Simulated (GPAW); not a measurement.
# Does Fe5Ni3 (bcc Fe10Ni6) carry moments in GPAW?

Aim: find out whether Fe5Ni3 (bcc Fe10Ni6) carries moments when they start parallel, and what they gain.

Method: PBE; plane waves with GPAW's PAW setups, scalar-relativistic, in GPAW 26.7.0.

## Step 1: The starting structure

The structure is cubic, space group Im-3m (No. 229). Conventional cell: a = 5.690 Å, b = 5.690 Å, c = 5.690 Å, α = 90.00°, β = 90.00°, γ = 90.00°. Ni has 8 Fe at 2.46 Å nearest. Fe has 6 Ni at 2.46 Å and 2 Fe at 2.46 Å nearest. Nearest to Fe lie 8 Fe at 2.46 Å. ordered model alloy on an ideal lattice, lattice constant by linear interpolation, atoms not relaxed. Farther neighbours are not listed.

The cell is a made-up one and need not be a known phase.

## Step 2: Start 1: ferro ++++++++++++++++

The parallel start comes first: it fits the smallest cell, keeps the most symmetry and shows whether parallel moments form.

File order1.py:

```python
import json
import numpy as np
from ase import Atoms
from ase.parallel import paropen, parprint
from gpaw import GPAW

atoms = Atoms(['Ni', 'Fe', 'Ni', 'Fe', 'Ni', 'Fe', 'Fe', 'Fe', 'Fe', 'Fe', 'Ni', 'Fe', 'Ni', 'Fe', 'Ni', 'Fe'],
    cell=[[5.69, 0.0, 0.0],
         [0.0, 5.69, 0.0],
         [0.0, 0.0, 5.69]],
    scaled_positions=[[0.0, 0.0, 0.0],
         [0.25, 0.25, 0.25],
         [0.0, 0.0, 0.5],
         [0.25, 0.25, 0.75],
         [0.0, 0.5, 0.0],
         [0.25, 0.75, 0.25],
         [0.0, 0.5, 0.5],
         [0.25, 0.75, 0.75],
         [0.5, 0.0, 0.0],
         [0.75, 0.25, 0.25],
         [0.5, 0.0, 0.5],
         [0.75, 0.25, 0.75],
         [0.5, 0.5, 0.0],
         [0.75, 0.75, 0.25],
         [0.5, 0.5, 0.5],
         [0.75, 0.75, 0.75]],
    pbc=True,
    magmoms=[0.8, 2.4, 0.8, 2.4, 0.8, 2.4, 2.4, 2.4, 2.4, 2.4, 0.8, 2.4, 0.8, 2.4, 0.8, 2.4])
atoms.calc = GPAW(mode={'name': 'pw', 'ecut': 450},
    xc='PBE',
    kpts={'size': (7, 7, 7), 'gamma': True},
    occupations={'name': 'fermi-dirac', 'width': 0.05},
    convergence={'density': 1e-05, 'energy': 1e-05},
    maxiter=200,
    mixer={'name': 'pulay', 'beta': 0.04, 'nmaxold': 8, 'weight': 100},
    symmetry={'tolerance': 1e-4},
    txt='order1.txt')
e = atoms.get_potential_energy(force_consistent=True)
res = {'free_energy': e, 'energy_sigma0': atoms.get_potential_energy(), 'fermi_energy': atoms.calc.get_fermi_level()}
res['moments'] = atoms.get_magnetic_moments().tolist()
res['total'] = atoms.get_magnetic_moment()
parprint('site moments (muB):', np.round(res['moments'], 3))
parprint(f"total moment: {res['total']:.3f} muB")
parprint(f'free energy: {e:.6f} eV')
atoms.calc.write('order1.gpw')
with paropen('results.json', 'w') as f:
    json.dump(res, f)
```

Launch:

```console
OMP_NUM_THREADS=1 mpirun -n 4 gpaw python order1.py > order1.log
```

Numbers of over 12 decimals in the logs are rounded to 6 here.

Output:

```text
site moments (muB): [0.802 2.741 0.802 2.741 0.802 2.741 2.427 2.741 2.427 2.741 0.802 2.741
 0.802 2.741 0.802 2.741]
total moment: 31.412 muB
free energy: -132.801273 eV

--- order1.txt ---
Input parameters:
  mode=PW(ecut=450),
  convergence={'density': 1e-05, 'energy': 1e-05},
  kpts=MonkhorstPack(size=(7, 7, 7), gamma=True),
  maxiter=200,
  mixer=Pulay(name='pulay', nmaxold=8, beta=0.04, weight=100, sigma=0.015, g_ss=None),
  occupations=Occupations(name='fermi-dirac', width=0.05),
  symmetry=Symmetry(tolerance=0.0001),
  xc=XC(name='PBE')

Diagonalizing LCAO Hamiltonian
Converting LCAO to pw mode
    .-------------.
   /|             |
  / |             |
 *  |  Fe     Fe  |
 |  |Fe     Fe    |
 |Fe|    Ni       |
 |  |  Fe     Fe  |
 Ni .Fe-Ni--Fe----.
 | /             /
 |/i     Ni     /
 Ni-----Fe-----*

Atoms  # Å, Bohr magnetons
|    | symbol |        x |        y |        z |    initial magnetic moments |
|----|--------|----------|----------|----------|-----------------------------|
|  0 |     Ni | 0.000000 | 0.000000 | 0.000000 | ( 0.0000,  0.0000,  0.8000) |
|  1 |     Fe | 1.422500 | 1.422500 | 1.422500 | ( 0.0000,  0.0000,  2.4000) |
|  2 |     Ni | 0.000000 | 0.000000 | 2.845000 | ( 0.0000,  0.0000,  0.8000) |
|  3 |     Fe | 1.422500 | 1.422500 | 4.267500 | ( 0.0000,  0.0000,  2.4000) |
|  4 |     Ni | 0.000000 | 2.845000 | 0.000000 | ( 0.0000,  0.0000,  0.8000) |
|  5 |     Fe | 1.422500 | 4.267500 | 1.422500 | ( 0.0000,  0.0000,  2.4000) |
|  6 |     Fe | 0.000000 | 2.845000 | 2.845000 | ( 0.0000,  0.0000,  2.4000) |
|  7 |     Fe | 1.422500 | 4.267500 | 4.267500 | ( 0.0000,  0.0000,  2.4000) |
|  8 |     Fe | 2.845000 | 0.000000 | 0.000000 | ( 0.0000,  0.0000,  2.4000) |
|  9 |     Fe | 4.267500 | 1.422500 | 1.422500 | ( 0.0000,  0.0000,  2.4000) |
| 10 |     Ni | 2.845000 | 0.000000 | 2.845000 | ( 0.0000,  0.0000,  0.8000) |
| 11 |     Fe | 4.267500 | 1.422500 | 4.267500 | ( 0.0000,  0.0000,  2.4000) |
| 12 |     Ni | 2.845000 | 2.845000 | 0.000000 | ( 0.0000,  0.0000,  0.8000) |
| 13 |     Fe | 4.267500 | 4.267500 | 1.422500 | ( 0.0000,  0.0000,  2.4000) |
| 14 |     Ni | 2.845000 | 2.845000 | 2.845000 | ( 0.0000,  0.0000,  0.8000) |
| 15 |     Fe | 4.267500 | 4.267500 | 4.267500 | ( 0.0000,  0.0000,  2.4000) |

Unit cell  # Å
| periodic |        x |        y |        z |  lengths |    angles |
|----------|----------|----------|----------|----------|-----------|
|      yes | 5.690000 | 0.000000 | 0.000000 | 5.690000 | 90.000000 |
|      yes | 0.000000 | 5.690000 | 0.000000 | 5.690000 | 90.000000 |
|      yes | 0.000000 | 0.000000 | 5.690000 | 5.690000 | 90.000000 |

Number of symmetries: 16

BZ-sampling:
  Number of BZ points: 343
  Number of IBZ points: 40

  Monkhorst-Pack size: [7, 7, 7]
  Monkhorst-Pack shift: [0, 0, 0]

K-points  # in reciprocal-cell coordinates
|     |                                coordinates |     weight |
|-----|--------------------------------------------|------------|
|   0 | (  0.00000000,   0.00000000,   0.00000000) | 0.00291545 |
|   1 | (  0.00000000,   0.14285714,   0.00000000) | 0.01166181 |
|   2 | (  0.00000000,   0.14285714,   0.14285714) | 0.01166181 |
|   3 | (  0.00000000,   0.28571429,   0.00000000) | 0.01166181 |
|   4 | (  0.00000000,   0.28571429,   0.14285714) | 0.02332362 |
|   5 | (  0.00000000,   0.28571429,   0.28571429) | 0.01166181 |
|   6 | (  0.00000000,   0.42857143,   0.00000000) | 0.01166181 |
|   7 | (  0.00000000,   0.42857143,   0.14285714) | 0.02332362 |
|   8 | (  0.00000000,   0.42857143,   0.28571429) | 0.02332362 |
|   9 | (  0.00000000,   0.42857143,   0.42857143) | 0.01166181 |
| ... |                                            |            |
|  39 | (  0.42857143,   0.42857143,   0.42857143) | 0.02332362 |

Plane wave coefficients: 4009
Cutoff: 450.000000 eV

Spin-components: 2 (collinear spins)
Bands:           127
Projectors:      96
Spin-degeneracy: 1
Datatype:        complex128

Parallelization:
  kpt:    4
  domain: 1
  band:   1

Density:
  Valence electrons: 176.0
  Components: 2
  Grid points: [28 28 28]
  Charge: 0.0  # |e|

Potential:
  Grid points: [28 28 28]

species:
  Ni:
    name:    Nickel
    Z:       28.0
    valence: 16
    core:    12
    charge:  0.0  # [|e|]
    compensation charges:
      type: gauss
      rc: 0.36  # [Å]
      lmax: 2
    cutoffs:
      filter: 2.14  # [Å]
      core: 1.98  # [Å]
    projectors
    | kind |    occ | energy [eV] | rcut [Å] |
    |------|--------|-------------|----------|
    |   4s |  2.000 |      -5.642 |    1.164 |
    |   3p |  6.000 |     -71.394 |    1.207 |
    |   4p |  0.000 |      -1.226 |    1.207 |
    |   3d |  8.000 |      -8.875 |    1.138 |
    |    s |        |      21.570 |    1.164 |
    |    d |        |      18.337 |    1.138 |

    Using partial waves for Ni as LCAO basis

  Fe:
    name:    Iron
    Z:       26.0
    valence: 8
    core:    18
    charge:  0.0  # [|e|]
    compensation charges:
      type: gauss
      rc: 0.33  # [Å]
      lmax: 2
    cutoffs:
      filter: 2.06  # [Å]
      core: 2.67  # [Å]
    projectors
    | kind |    occ | energy [eV] | rcut [Å] |
    |------|--------|-------------|----------|
    |   4s |  2.000 |      -5.291 |    1.164 |
    |   4p |  0.000 |      -1.326 |    1.058 |
    |   3d |  6.000 |      -7.505 |    1.058 |
    |    s |        |      21.920 |    1.164 |
    |    p |        |      25.885 |    1.058 |
    |    d |        |      19.706 |    1.058 |

    Using partial waves for Fe as LCAO basis

Reference energy: -594402.536683  # eV

eigensolver:
  PPCG
  Converge bands: occupied
  niter=2

density mixing:
  Pulay-Mixer
  Linear mixing parameters: 0.04
  Old densities: 8
  Fourier metric: weight=100, sigma=0.015

occupation numbers:
  Fermi-Dirac:
    width: 0.0500  # eV

poisson solver:
  ecut: 3600.000000  # eV

xc functional:
  name: PBE with 2 nearest neighbor stencil

convergence criteria:
- Maximum integral of absolute [dens]ity change: 1e-05 electrons / valence electron
- Maximum [total energy] change in last 3 cyles: 1e-05 eV / valence electron
- Maximum integral of absolute [eigenst]ate change: 4e-08 eV^2 / valence electron
maximum number of iterations: 200

SCF iterations
|iter     |      energy | eigst |  dens |  magmom |
|---------|-------------|-------|-------|---------|
|iter:   1|       0s | -131.264856 | +0.68 |       | +28.8435|
|iter:   2|      26s | -130.653600 | -0.53 | -1.06 | +28.8793|
|iter:   3|      53s | -130.736791 | -1.21 | -1.25 | +28.9409|
|iter:   4|      79s | -130.879708 | -1.82 | -1.30 | +29.0106|
|iter:   5|     105s | -131.180646 | -2.04 | -1.33 | +29.1688|
|iter:   6|     131s | -132.170548 | -1.84 | -1.37 | +29.7782|
|iter:   7|     158s | -132.600300 | -1.82 | -1.54 | +30.3836|
|iter:   8|     183s | -132.659338 | -2.34 | -1.90 | +30.5347|
|iter:   9|     210s | -132.670485 | -2.16 | -1.89 | +31.1766|
|iter:  10|     236s | -132.688252 | -2.97 | -2.35 | +30.9704|
[... 18 iterations left out ...]
|iter:  29|     676s | -132.701592c| -7.77c| -4.64 | +31.4109|
|iter:  30|     689s | -132.701592c| -8.08c| -4.63 | +31.4105|
|iter:  31|     702s | -132.701595c| -8.22c| -4.65 | +31.4102|
|iter:  32|     715s | -132.701593c| -7.55c| -4.67 | +31.4099|
|iter:  33|     728s | -132.701591c| -8.21c| -4.71 | +31.4100|
|iter:  34|     740s | -132.701590c| -8.27c| -4.74 | +31.4101|
|iter:  35|     753s | -132.701589c| -8.44c| -4.78 | +31.4106|
|iter:  36|     766s | -132.701589c| -8.45c| -4.83 | +31.4107|
|iter:  37|     779s | -132.701583c| -7.70c| -4.86 | +31.4122|
|iter:  38|     792s | -132.701583c| -7.97c| -5.04c| +31.4120|

Converged in 38 steps
Energy contributions relative to reference atoms: (reference = -594402.536683)

Energy contributions:
  Kinetic:         134.436790
  Coulomb:        -107.516475
  Zero:              2.141811
  External:          0.000000
  Xc:             -161.664018
  Entropy:          -0.199381
  Spinorbit:         0.000000
  ----------------------------
  Free energy:    -132.801273
  Extrapolated:   -132.701583

dipole moment: (-48.975493, -48.975493, -48.975493)  # |e|*Ang

Total magnetic moment: (0.000000, 0.000000, 31.412010)

Local magnetic moments
|        x |        y |        z |
|----------|----------|----------|
| 0.000000 | 0.000000 | 0.802395 |  # Ni   0
| 0.000000 | 0.000000 | 2.741255 |  # Fe   1
| 0.000000 | 0.000000 | 0.802395 |  # Ni   2
| 0.000000 | 0.000000 | 2.741255 |  # Fe   3
| 0.000000 | 0.000000 | 0.802395 |  # Ni   4
| 0.000000 | 0.000000 | 2.741255 |  # Fe   5
| 0.000000 | 0.000000 | 2.426544 |  # Fe   6
| 0.000000 | 0.000000 | 2.741255 |  # Fe   7
| 0.000000 | 0.000000 | 2.426544 |  # Fe   8
| 0.000000 | 0.000000 | 2.741255 |  # Fe   9
| 0.000000 | 0.000000 | 0.802395 |  # Ni  10
| 0.000000 | 0.000000 | 2.741255 |  # Fe  11
| 0.000000 | 0.000000 | 0.802395 |  # Ni  12
| 0.000000 | 0.000000 | 2.741255 |  # Fe  13
| 0.000000 | 0.000000 | 0.802395 |  # Ni  14
| 0.000000 | 0.000000 | 2.741255 |  # Fe  15

Fermi level: 9.581
Eigenvalues  # (at kpt = [0.000, 0.000, 0.000])
| band index |      eig [eV] | occ [0-1] |      eig [eV] | occ [0-1] |
|------------|---------------|-----------|---------------|-----------|
|          0 |       -54.903 |     1.000 |       -53.842 |     1.000 |
|        ... |               |           |               |           |
|         87 |         8.151 |     1.000 |        10.369 |     0.000 |
|         88 |         8.308 |     1.000 |        10.434 |     0.000 |
|         89 |         8.308 |     1.000 |        10.434 |     0.000 |
|         90 |         8.797 |     1.000 |        11.034 |     0.000 |
|         91 |         8.797 |     1.000 |        11.034 |     0.000 |
|         92 |         8.797 |     1.000 |        11.034 |     0.000 |
|         93 |         8.933 |     1.000 |        11.104 |     0.000 |
|         94 |         8.977 |     1.000 |        11.104 |     0.000 |
|         95 |         8.977 |     1.000 |        11.104 |     0.000 |
|         96 |         8.977 |     1.000 |        11.221 |     0.000 |
|         97 |         9.068 |     1.000 |        11.221 |     0.000 |
|         98 |         9.068 |     1.000 |        11.232 |     0.000 |
|         99 |         9.102 |     1.000 |        11.232 |     0.000 |
|        100 |         9.102 |     1.000 |        11.232 |     0.000 |
|        101 |         9.102 |     1.000 |        11.272 |     0.000 |
|        ... |               |           |               |           |
|        126 |        18.606 |     0.000 |        18.859 |     0.000 |

No gap
No difference between direct/indirect transitions
```

The job ended after 14 min (4 MPI ranks of Arm Neoverse V1, shared host; peak memory 1.8 GiB).

Spin moment in the augmentation sphere by atom:

```
atom  spin moment in the augmentation sphere (μB)
 Ni1                                         0.80
 Fe2                                         2.74
 Ni3                                         0.80
 Fe4                                         2.74
 Ni5                                         0.80
 Fe6                                         2.74
 Fe7                                         2.43
 Fe8                                         2.74
 Fe9                                         2.43
Fe10                                         2.74
Ni11                                         0.80
Fe12                                         2.74
Ni13                                         0.80
Fe14                                         2.74
Ni15                                         0.80
Fe16                                         2.74
```

Numbers from this step:

| Property | Result |
| --- | --- |
| magnetization | 31.41 μB |
| final state | ferromagnetic |

After 38 cycles the largest moment stands at 2.74 μB.

[end of part 1 of 2]

[Logs and program files are shortened in this print: banners, set-up blocks, solver, clock and traceback lines can be left out without a mark of their own.]

[Logs are printed without paths, hosts, clocks, repeated set-up lines and the standing remarks that a program may print on its own settings, such as how far it seeks lower states.]

[Hosts, paths, dates, database ids (printed as entryN), source tags and the programs' standing remarks are cut or masked in the printed files.]

[Where a cell is said to come from a database of computed structures, the database is the Materials Project.]
